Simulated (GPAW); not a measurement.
```
Screening of a field by Hf2NS2 MXene monolayer
1.0
     3.39303    0.00000    0.00000
    -1.69652    2.93846    0.00000
     0.00000    0.00000   19.69910
S Hf N
2 2 1
Direct
  0.33333 0.66666 0.35535
  0.66667 0.33333 0.64466
  0.66667 0.33333 0.43479
  0.33333 0.66666 0.56521
  0.00000 0.00000 0.50000
# method: GPAW, PAW setups; slab in vacuum (and 2 further levels or steps)
# program: GPAW 26.7.0
# settings of one run: mode pw, cutoff 500 eV, PBE, k mesh (12, 12), fermi-dirac smearing, smearing width 0.05 eV, nbands 160, dipole on, probe 4.8 Å, vac 7 Å
# cost: 10 runs, 75 min in all on 1 thread of Intel Xeon Platinum 8259CL at 2.50GHz (Skylake/Cascade Lake), shared host (the runs of this entry)
# notes: The cell holds an odd number of electrons, so without spin polarisation it must come out metallic and without a moment, whatever its true state. The layer’s cell and atoms come from the relaxation; spin-orbit coupling and temperature are left out.
# work function, upper and lower face: 5.542 and 5.551 eV
# dipole along the normal: 3.6e-4 e Å, near the numerical noise
# induced dipole per field: 0.409 e Å per V/Å
# out-of-plane polarisability per area, α/(ε0 A): 7.43 Å
```

[Logs are printed without paths, hosts, clocks, repeated set-up lines and the standing remarks that a program may print on its own settings, such as how far it seeks lower states.]

[Hosts, paths, dates, database ids (printed as entryN), source tags and the programs' standing remarks are cut or masked in the printed files.]
